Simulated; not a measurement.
**How many bands does the GW gap of RuIBr (1T monolayer (Janus)) need?**

How do accuracy and time trade against each other in G0W0 on RuIBr (1T monolayer (Janus))?

Main program and level: unnamed code; G0W0 on PBE, plane waves, PAW.

## 1. Set-up

The cell holds 3 atoms: 1 Ru, 1 Br and 1 I. Its edges and angles: a = 3.905 Å, b = 3.905 Å, c = 28.700 Å, α = 90.0°, β = 90.0°, γ = 120.0°. Vacuum lies along c.

The structure was relaxed with PBE. The runs that relaxed it are not among those shown. Spin-orbit coupling is left out unless a step names it. The default PAW set here is soft_2. Its files were made with PBE. The Coulomb interaction is cut off across the vacuum.

## 2. 82 empty bands, screening to 21 eV

Now the one-shot GW correction: screening in the RPA, then the self-energy of the levels asked for.

Input file input.yaml:

```yaml
crystal:
  lattice:
    - [3.9048318682, 0.0, 0.0]
    - [-1.9524159341, 3.3816835953, 0.0]
    - [0.0, 0.0, 28.7]
  atoms:
    - { symbol: Ru, position: [0.0, 0.0, 0.4991747344] }
    - { symbol: Br, position: [0.3333333333, 0.6666666667, 0.547480583] }
    - { symbol: I, position: [0.6666666667, 0.3333333333, 0.452519417] }
  periodic: [true, true, false]
kpoints:
  mp_grid: { grid: [6, 6, 1] }
hamiltonian:
  xc: pbe
scf:
  occupations: { method: fixed }
gw:
  n_empty_bands: 82
  ecut_chi: 21.0
  qp_bands: [v2, c2]
  qp_kpoints: band_edges
  screening: { model: contour_deformation }
```

On the command line:

```sh
> dft run input.yaml --threads 8 --pin off --max-ram 13824MiB --backend cpu --events-out ev --progress --plain --runs-dir out
```

Numbers of over 12 decimals in the logs are rounded to 6 here.

The program printed:

```text
Engine: dft, aarch64-unknown-linux-gnu
Pseudopotentials: kind: paw
Pseudopotential: Ru, paw, valence charge 16, recommended cutoff 420 eV (normal), Ru.paw
Pseudopotential: Br, paw, valence charge 7, recommended cutoff 420 eV (normal), Br.paw
Pseudopotential: I, paw, valence charge 17, recommended cutoff 420 eV (normal), I.paw
Functional definition: PBE
  parameter kappa = 0.804
  parameter beta = 0.066725
  exchange = pbe_x(kappa = kappa, mu = beta*pi^2/3)
  correlation = pbe_c(beta = beta)
Crystal: 3 atoms, lattice volume = 378.981 Å³
Basis set: ecut = 420 eV, 7487 PW (Γ)
Bands: 24, of which v1, the nominal top of the filled ones, is band 20 counted from 1 (19 counted from 0)
Symmetry: 6 space group operations
Space group: P3m1 (ITA 156), of the structure as read, at distance tolerance 7.2e-5 Å
k-points: 7 of 36 (time reversal used)
Non-local potential: Ru, projectors of the file, l = 0: 3, l = 1: 2, l = 2: 2, l = 3: 1
Non-local potential: Br, projectors of the file, l = 0: 2, l = 1: 2, l = 2: 2
Non-local potential: I, projectors of the file, l = 0: 2, l = 1: 2, l = 2: 2, l = 3: 2
PAW form: soft (Blöchl's): semilocal exchange-correlation on the pseudo side does not see the compensation charge
PAW one-centre angular grid: Ru, 590 points (default); XC on 64 Gauss nodes
PAW one-centre angular grid: Br, 110 points (default); XC on 64 Gauss nodes
PAW one-centre angular grid: I, 590 points (default); XC on 64 Gauss nodes
Initial density: superposition of atomic densities (neutral atoms: chi_scale 0, normalization atom), corrected by the library's trained network
Initial wavefunctions: pseudopotential atomic-orbital guess
Functional: x = pbe(κ = 0.804, μ = 0.219515), c = pbe(β = 0.066725)
SCF iter   1: F=—  HF=-16174.849021 eV  |F-HF|=—  |Δ(HF+E_count)|=         —  Δρ=1.75e-3  dr2=1.08e-2  ethr=1.77e-3  ⟨swp⟩=7.7  Hψ=980  notcnv=0  defer=14
preconditioner: auto → Resta (q_TF=auto, 1.876 Å⁻¹)  ε∞=2.2  [insulator: Δε(μ)=1.242 eV  Ē_g=8.313 eV  n_scr=34 (ndim 8)  ℏωp=8.9 eV  f_vac=0.772  ε∞_Penn≈2.2  vacuum switching on, ρ_ref=5.0e-3 e/Å³]
SCF iter   2: F=—  HF=-16174.849664 eV  |F-HF|=—  |Δ(HF+E_count)|=   6.43e-4  Δρ=9.05e-4  dr2=5.26e-3  ethr=2.70e-5  ⟨swp⟩=5.0  Hψ=518  notcnv=0  defer=14
SCF iter   3: F=—  HF=-16174.849315 eV  |F-HF|=—  |Δ(HF+E_count)|=   3.49e-4  Δρ=4.49e-4  dr2=6.88e-4  ethr=1.32e-5  ⟨swp⟩=3.3  Hψ=267  notcnv=0  defer=14
SCF iter   4: F=—  HF=-16174.849700 eV  |F-HF|=—  |Δ(HF+E_count)|=   3.85e-4  Δρ=1.65e-4  dr2=1.27e-4  ethr=1.72e-6  ⟨swp⟩=3.1  Hψ=284  notcnv=0  defer=14
SCF iter   5: F=—  HF=-16174.849821 eV  |F-HF|=—  |Δ(HF+E_count)|=   1.21e-4  Δρ=6.94e-5  dr2=3.95e-5  ethr=3.18e-7  ⟨swp⟩=3.1  Hψ=305  notcnv=0  defer=14
SCF iter   6: F=—  HF=-16174.849850 eV  |F-HF|=—  |Δ(HF+E_count)|=   2.93e-5  Δρ=2.30e-5  dr2=1.79e-6  ethr=9.86e-8  ⟨swp⟩=2.4  Hψ=271  notcnv=0  defer=14
SCF iter   7: F=—  HF=-16174.849855 eV  |F-HF|=—  |Δ(HF+E_count)|=   4.96e-6  Δρ=7.30e-6  dr2=1.82e-7  ethr=4.46e-9  ⟨swp⟩=3.0  Hψ=313  notcnv=0  defer=14
SCF iter   8: F=-16174.849856 eV  HF=-16174.849856 eV  |F-HF|=2.16e-8  |Δ(HF+E_count)|=   7.50e-7  Δρ=1.60e-6  dr2=8.26e-9  ethr=2.50e-10  ⟨swp⟩=18.4  Hψ=1011  notcnv=0
SCF 1 converged in 8 iterations: F = -16174.849856 eV  dr2 = 8.26e-9
  greatest PAW one-centre occupation: 0.999 electrons in one spin orbital (limit 2), on the I atom at site 2 (counted from 0), in its partial waves of l = 2
NSCF: frozen V_eff on 7 k-points
G₀W₀ screening: q 1/7
[... further progress lines ...]
SCF converged after 8 iterations
Free energy (F): -16174.849856 eV
Harris-Foulkes:  -16174.849856 eV  (|F-HF|=2.16e-8)
Internal energy: -16174.849856 eV  (E = F + TS)
E sigma→0 (E₀):  -16174.849856 eV
Fermi energy:    -4.781830 eV
--- Per-component energies (eV) ---
  E_band       = -1154.549088
  E_kinetic    = 838.728293
  E_local      = -68521.257976  (includes V_loc(G=0)·N_el)
  E_nonlocal   = 326.664820
  E_hartree    = 33661.921870
  E_xc         = -581.562145
  E_vxc        = -469.459248  (∫ρ·V_xc dr)
  E_paw        = -10526.058450  (= ΣΔE_a)
  E_vpaw       = -653.069936  (= ΣTr[D̂ρ^β])
  E_aug_tail   = -0.000180  (compensation charges beyond the density's cutoff)
  E_ewald      = 28626.713913
  E_smearing   = -0.000000  (= −TS)
  E_closure    = 0.000000  (closes the sum)
  Σ components = -16174.849856   (vs F -16174.849856, Δ=0.00e0)
--- Band table (eV; the first three rows and the last of 7) ---
  k-point 0: bands = [... 16 lower, -6.7585, -5.8625, -5.8625, -4.9675, -2.6725, -2.6725, -1.3231, -0.4468]
  k-point 1: bands = [... 16 lower, -6.8796, -5.6716, -5.3487, -4.7818, -3.4730, -2.9133, -0.7532, 0.0473]
  k-point 2: bands = [... 16 lower, -7.3020, -5.7084, -5.1769, -4.8980, -3.3955, -2.9727, -0.3141, 0.5731]
  k-point 6: bands = [... 16 lower, -8.2747, -5.5536, -5.0036, -4.9597, -3.5269, -3.2158, 0.9055, 1.4496]
--- G₀W₀: contour deformation, 6 samples at zero and on the imaginary axis and 1 off it, 36 q-points, 82 empty bands' worth ---
  eigenvalues of the whole cell's RPA ε∞ on this k-mesh (on a slab, of 1 + 4πα/V) = 1.1603, 3.1659, 3.1659; static W/v taken at q = 0 is 0.523171
  gw.qp_kpoints: band_edges: 7 of 7 stored k-points solved, in 1 pass; an edge of the gap read off the rows below is read off those points alone
  `?` marks the rows in doubt; gw_qp.tsv's column doubts and the gw_qp event give each row's grounds
    ik  band        ε_KS         Σx   Σc(E_QP)       V_xc       Z   E_QP_lin       E_QP  E_QP is
     0    19     -5.8625   -25.5606     4.1126   -21.8370  0.6073    -5.4902    -5.4734  root
     0    20     -4.9675   -24.9822     3.9333   -21.2647  0.6610    -4.7550    -4.7518  root
     0    21     -2.6725   -16.8118    -3.5105   -21.5125  0.6580    -1.2358    -1.4823  root ?
     0    22     -2.6725   -16.8118    -3.5105   -21.5125  0.6580    -1.2358    -1.4823  root ?
     1    19     -5.3487   -25.3490     3.9037   -21.7317  0.6583    -5.0679    -5.0623  root
     1    20     -4.7818   -25.4344     3.8336   -21.8321  0.6743    -4.5537    -4.5506  root
     1    21     -3.4730   -15.7065    -3.2628   -20.1566  0.7038    -2.0247    -2.2857  root ?
     1    22     -2.9133   -16.3801    -3.6265   -21.2183  0.6743    -1.4135    -1.7016  root ?
     2    19     -5.1769   -26.5978     4.1990   -22.7060  0.6562    -4.8758    -4.8697  root
     2    20     -4.8980   -26.5405     4.0993   -22.7238  0.6654    -4.6204    -4.6155  root
     2    21     -3.3955   -16.3541    -3.4121   -21.1465  0.6935    -1.8781    -2.0151  root ?
     2    22     -2.9727   -16.4926    -3.7522   -21.4665  0.6730    -1.4493    -1.7511  root ?
     3    19     -5.2871   -27.2279     4.3454   -23.2489  0.6432    -4.9300    -4.9207  root
     3    20     -5.1386   -26.8741     4.3945   -22.7795  0.6489    -4.8450    -4.8387  root
     3    21     -2.9471   -17.1934    -3.9711   -22.4551  0.6642    -1.3917    -1.6564  root ?
     3    22     -2.8612   -16.8834    -3.7071   -21.7972  0.6639    -1.3730    -1.6545  root ?
     4    19     -5.1036   -24.7629     3.7066   -21.2904  0.6732    -4.8729    -4.8695  root
     4    20     -4.8801   -26.4194     4.0219   -22.6869  0.6669    -4.5957    -4.5907  root
     4    21     -3.4485   -15.4558    -3.3368   -20.1315  0.6999    -1.9709    -2.1096  root ?
     4    22     -3.4054   -16.1262    -3.5382   -21.0737  0.6946    -1.8527    -1.9960  root ?
     5    19     -5.2325   -26.9135     4.2502   -23.0162  0.6472    -4.8881    -4.8796  root
     5    20     -5.0020   -25.8897     4.0074   -22.1401  0.6676    -4.7483    -4.7442  root
     5    21     -3.4150   -16.2082    -3.2825   -20.8364  0.6934    -1.9363    -2.0693  root ?
     5    22     -3.0451   -16.9302    -3.9818   -22.2400  0.6715    -1.4523    -1.7170  root ?
     6    19     -5.0036   -26.2525     3.9562   -22.5979  0.6672    -4.7074    -4.7020  root
     6    20     -4.9597   -26.3792     4.1636   -22.4719  0.6671    -4.7074    -4.7034  root
     6    21     -3.5269   -16.2128    -3.5339   -21.0555  0.6932    -2.0039    -2.2180  root ?
     6    22     -3.2158   -16.4677    -3.9412   -21.7623  0.6824    -1.6050    -1.8624  root ?
```

It took 14 s on 8 threads of Arm Neoverse V1, shared host; peak memory 1.5 GiB.

The column dr2 measures how far the density is from self-consistency, as an energy; F and HF (Harris–Foulkes) agree once it is small.

This step gave:

```
bands summed                                 : 102
plane waves in the screening matrix          : 99
q-points in the mesh                         : 36
G0W0 gap on the mesh                         : 2.265 eV
k of the valence top                         : 0, 0.1667, 0
k of the conduction bottom                   : 0, 0.1667, 0
starting gap on the mesh                     : 1.255 eV
Z at the valence top                         : 0.6743
Z at the conduction bottom                   : 0.7038
least direct G0W0 gap on the computed points : 2.265 eV
```

The gap on the mesh goes from 1.25 eV to 2.26 eV, a correction of +1.01 eV, though a band edge has moved to another state. The program marks an edge row as in doubt.

## 3. 234 empty bands, screening to 42 eV

Bands and screening cutoff are moved together, since each hides the error of the other.

input.yaml: that of step 2 with these lines changed.

```diff
@@ -17,4 +17,4 @@
 gw:
-  n_empty_bands: 82
-  ecut_chi: 21.0
+  n_empty_bands: 234
+  ecut_chi: 42.0
   qp_bands: [v2, c2]
```

The program printed:

```text
[...]
Crystal: 3 atoms, lattice volume = 378.981 Å³
Basis set: ecut = 420 eV, 7487 PW (Γ)
Bands: 24, of which v1, the nominal top of the filled ones, is band 20 counted from 1 (19 counted from 0)
Symmetry: 6 space group operations
[...]
k-points: 7 of 36 (time reversal used)
[...]
SCF iter   1: F=—  HF=-16174.849021 eV  |F-HF|=—  |Δ(HF+E_count)|=         —  Δρ=1.75e-3  dr2=1.08e-2  ethr=1.77e-3  ⟨swp⟩=7.7  Hψ=980  notcnv=0  defer=14
[...]
SCF iter   8: F=-16174.849856 eV  HF=-16174.849856 eV  |F-HF|=2.16e-8  |Δ(HF+E_count)|=   7.50e-7  Δρ=1.60e-6  dr2=8.26e-9  ethr=2.50e-10  ⟨swp⟩=18.4  Hψ=1011  notcnv=0
SCF 1 converged in 8 iterations: F = -16174.849856 eV  dr2 = 8.26e-9
[...]
NSCF: frozen V_eff on 7 k-points
G₀W₀ screening: q 1/7
[... further progress lines ...]
SCF converged after 8 iterations
Free energy (F): -16174.849856 eV
[...]
Internal energy: -16174.849856 eV  (E = F + TS)
E sigma→0 (E₀):  -16174.849856 eV
Fermi energy:    -4.781830 eV
[...]
--- Band table (eV; the first three rows and the last of 7) ---
  k-point 0: bands = [... 16 lower, -6.7585, -5.8625, -5.8625, -4.9675, -2.6725, -2.6725, -1.3231, -0.4468]
  k-point 1: bands = [... 16 lower, -6.8796, -5.6716, -5.3487, -4.7818, -3.4730, -2.9133, -0.7532, 0.0473]
  k-point 2: bands = [... 16 lower, -7.3020, -5.7084, -5.1769, -4.8980, -3.3955, -2.9727, -0.3141, 0.5731]
  k-point 6: bands = [... 16 lower, -8.2747, -5.5536, -5.0036, -4.9597, -3.5269, -3.2158, 0.9055, 1.4496]
[...]
1    19     -5.3487   -25.3490     3.7624   -21.7317  0.6476    -5.2051    -5.2036  root
     1    20     -4.7818   -25.4344     3.7254   -21.8321  0.6631    -4.6597    -4.6588  root
     1    21     -3.4730   -15.7065    -3.4453   -20.1566  0.6943    -2.3625    -2.4682  root ?
     1    22     -2.9133   -16.3801    -3.8351   -21.2183  0.6648    -1.7739    -1.9102  root ?
     2    19     -5.1769   -26.5978     4.0905   -22.7060  0.6449    -4.9808    -4.9781  root
     2    20     -4.8980   -26.5405     4.0032   -22.7238  0.6539    -4.7138    -4.7116  root
     2    21     -3.3955   -16.3541    -3.7589   -21.1465  0.6836    -2.2326    -2.3620  root ?
     2    22     -2.9727   -16.4926    -3.9548   -21.4665  0.6635    -1.8122    -1.9536  root ?
     3    19     -5.2871   -27.2279     4.2337   -23.2489  0.6318    -5.0371    -5.0324  root
     3    20     -5.1386   -26.8741     4.3046   -22.7795  0.6374    -4.9318    -4.9286  root
     3    21     -2.9471   -17.1934    -4.2301   -22.4551  0.6541    -1.7590    -1.9154  root ?
[...]
4    19     -5.1036   -24.7629     3.5721   -21.2904  0.6626    -5.0047    -5.0040  root
     4    20     -4.8801   -26.4194     3.9179   -22.6869  0.6553    -4.6968    -4.6946  root
[...]
5    19     -5.2325   -26.9135     4.1385   -23.0162  0.6358    -4.9955    -4.9913  root
     5    20     -5.0020   -25.8897     3.8989   -22.1401  0.6565    -4.8541    -4.8527  root
     5    21     -3.4150   -16.2082    -3.6083   -20.8364  0.6836    -2.2730    -2.3951  root ?
     5    22     -3.0451   -16.9302    -4.2586   -22.2400  0.6614    -1.8377    -1.9937  root ?
     6    19     -5.0036   -26.2525     3.8409   -22.5979  0.6559    -4.8194    -4.8172  root
     6    20     -4.9597   -26.3792     4.0650   -22.4719  0.6558    -4.8036    -4.8020  root
     6    21     -3.5269   -16.2128    -3.7974   -21.0555  0.6830    -2.3552    -2.4816  root ?
     6    22     -3.2158   -16.4677    -4.2428   -21.7623  0.6724    -2.0038    -2.1640  root ?
```

Run time: 48 s. Hardware: 8 threads; peak memory 3.8 GiB; 6 min of CPU time.

This step gave:

```yaml
bands_summed: 254
plane_waves_in_the_screening_matrix: 223
q_points_in_the_mesh: 36
g0w0_gap_on_the_mesh: 2.177 eV
k_of_the_valence_top: 0, 0.1667, 0
k_of_the_conduction_bottom: 0.3333, 0.3333, 0
starting_gap_on_the_mesh: 1.255 eV
z_at_the_valence_top: 0.6631
z_at_the_conduction_bottom: 0.6830
least_direct_g0w0_gap_on_the_computed_points: 2.191 eV
```

Against the run with 6×6×1 mesh, 82 empty bands, screening to 21 eV, the gap moves by −0.09 eV.

## 4. 503 empty bands, screening to 70 eV

input.yaml: that of step 3 with these lines changed.

```diff
@@ -16,5 +16,6 @@
   occupations: { method: fixed }
+  convergence: { dr2_threshold: 1.0e-10 }
 gw:
-  n_empty_bands: 234
-  ecut_chi: 42.0
+  n_empty_bands: 503
+  ecut_chi: 70.0
   qp_bands: [v2, c2]
```

The program printed:

```text
[...]
Crystal: 3 atoms, lattice volume = 378.981 Å³
Basis set: ecut = 420 eV, 7487 PW (Γ)
Bands: 24, of which v1, the nominal top of the filled ones, is band 20 counted from 1 (19 counted from 0)
Symmetry: 6 space group operations
[...]
k-points: 7 of 36 (time reversal used)
[...]
3    21     -2.9471   -17.1934    -4.4700   -22.4551  0.6479    -2.0543    -2.1554  root ?
[...]
6    19     -5.0036   -26.2525     3.6230   -22.5979  0.6478    -5.0352    -5.0351  root
     6    20     -4.9597   -26.3792     3.8526   -22.4719  0.6479    -5.0146    -5.0144  root
     6    21     -3.5269   -16.2128    -4.0107   -21.0556  0.6773    -2.6334    -2.6949  root
     6    22     -3.2158   -16.4677    -4.4570   -21.7623  0.6665    -2.3022    -2.3782  root
[key lines of the parts left out:]
SCF converged after 10 iterations
Free energy (F): -16174.849856 eV
Fermi energy:    -4.781835 eV
```

Wall time 3.6 min (8 threads); peak memory 9.1 GiB.

This step gave:

```
bands summed                                 : 523
plane waves in the screening matrix          : 513
G0W0 gap on the mesh                         : 2.174 eV
k of the valence top                         : 0, 0.1667, 0
k of the conduction bottom                   : 0.3333, 0.3333, 0
starting gap on the mesh                     : 1.255 eV
least direct G0W0 gap on the computed points : 2.188 eV
```

Against the run with 6×6×1 mesh, 234 empty bands, screening to 42 eV, the gap moves by −0.003 eV.

## 5. 925 empty bands, screening to 105 eV

input.yaml: that of step 4 with these lines changed.

```diff
@@ -16,6 +16,5 @@
   occupations: { method: fixed }
-  convergence: { dr2_threshold: 1.0e-10 }
 gw:
-  n_empty_bands: 503
-  ecut_chi: 70.0
+  n_empty_bands: 925
+  ecut_chi: 105.0
   qp_bands: [v2, c2]
```

The program printed:

```text
[...]
Crystal: 3 atoms, lattice volume = 378.981 Å³
Basis set: ecut = 420 eV, 7487 PW (Γ)
Bands: 24, of which v1, the nominal top of the filled ones, is band 20 counted from 1 (19 counted from 0)
Symmetry: 6 space group operations
[...]
k-points: 7 of 36 (time reversal used)
[...]
2    19     -5.1769   -26.5978     3.7426   -22.7060  0.6312    -5.3278    -5.3260  root
[...]
6    19     -5.0036   -26.2525     3.4769   -22.5979  0.6428    -5.1835    -5.1813  root
     6    20     -4.9597   -26.3792     3.7084   -22.4719  0.6431    -5.1614    -5.1585  root
     6    21     -3.5269   -16.2128    -4.1436   -21.0555  0.6729    -2.7891    -2.8278  root
     6    22     -3.2158   -16.4677    -4.5978   -21.7623  0.6621    -2.4730    -2.5190  root
[key lines of the parts left out:]
SCF converged after 8 iterations
Free energy (F): -16174.849856 eV
Fermi energy:    -4.781830 eV
```

It took 15 min on 8 threads; peak memory 9.4 GiB.

Numbers from this step:

* bands summed: 945
* plane waves in the screening matrix: 941
* G0W0 gap on the mesh: 2.190 eV
* k of the valence top: 0, 0.1667, 0
* k of the conduction bottom: 0.3333, 0.3333, 0
* starting gap on the mesh: 1.255 eV
* least direct G0W0 gap on the computed points: 2.200 eV

Against the run with 6×6×1 mesh, 503 empty bands, screening to 70 eV, the gap moves by +0.016 eV.

(Continued in part 2 of 2.)

[Paths, hosts, dates, memory and timing lines, banners, echoed tables and standing remarks are left out of the program output.]

[Logs are printed without paths, hosts, clocks, repeated set-up lines and the standing remarks that a program may print on its own settings, such as how far it seeks lower states.]

[Runs of the session that timed out or met a known fault of the program may be left out.]

[Cells called generated may have been cut or substituted from an entry of the Crystallography Open Database or the Materials Project.]

[Hosts, paths, dates, database ids (printed as entryN), source tags and the programs' standing remarks are cut or masked in the printed files.]
